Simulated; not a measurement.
## 1 ML Co on Au(001), 3 substrate layers: which magnetic order is lowest: cost of one run

PBE; plane-wave spin-polarised DFT, collinear, PAW, self-consistent single point; PAW set soft_1. The cell holds 4 atoms.

input.yaml

```yaml
crystal:
  lattice:
    - [2.877925, 0.0, 0.0]
    - [0.0, 2.877925, 0.0]
    - [0.0, 0.0, 19.827639]
  atoms:
    - { symbol: Au, position: [0.0, 0.0, 0.34642565] }
    - { symbol: Au, position: [0.5, 0.5, 0.45391379] }
    - { symbol: Au, position: [0.0, 0.0, 0.56398618] }
    - { symbol: Co, position: [0.5, 0.5, 0.64966338], spin: 2.0 }
magnetization:
  spin_polarized: true
kpoints:
  mp_grid: { grid: [16, 16, 1] }
hamiltonian:
  xc: pbe
  pseudopotentials: { kind: paw, paw: { folder: soft_1 } }
scf:
  occupations: { method: fermi_dirac, width: 0.1 }
checkpoint:
  write: ground.run
  compress: false
  write_wavefunctions: false
  write_every: 100000
```

On the command line:

```console
$ dft run input.yaml --threads 4 --pin off --max-ram 8192MiB --backend cpu --events-out ev --progress --plain --runs-dir out
```

The cutoff in use is 420 eV. For reference, a run of the same kind (8 atoms, 45 k-points, 92 bands, 6,433 plane waves and two spins; 21 SCF cycles) took 3.5 min and 5.4 GiB on the same hardware.

In doubt: warnings of the run leave room for a lower electronic state (in some of the runs), so energies may not be the lowest and differences between runs may mislead.

What time and memory should one allow on 4 threads of Arm Neoverse V2, shared host?

A cutoff of 420 eV is a sphere of radius 10.5 Å⁻¹, so a cell of 164 Å³ holds about V·G³/6π² = 3,209 plane waves. Symmetry cuts the 16×16×1 mesh from 256 to 45 points. The run has 45 k-points, 46 bands, 3,199 plane waves and two spins. Taking the work of a cycle as k-points × spins × bands × plane waves, that is 0.25 times the reference, or 52 s at the reference's 21 cycles. The run needed 41 SCF cycles, which makes it about 1.7 min. One copy of the wavefunctions takes 0.2 GiB at 16 bytes a coefficient, against 0.79 GiB in the reference; grids, projectors and work arrays come on top. Measured: about 3.3 min, with a peak of 2.7 GiB. The run took longer than this simple count says.

[Logs and program files are shortened in this print: banners, set-up blocks, solver, clock and traceback lines can be left out without a mark of their own.]

[Logs are printed without paths, hosts, clocks, repeated set-up lines and the standing remarks that a program may print on its own settings, such as how far it seeks lower states.]

[Hosts, paths, dates, database ids (printed as entryN), source tags and the programs' standing remarks are cut or masked in the printed files.]

[Where a cell is said to come from a database of computed structures, the database is the Materials Project.]
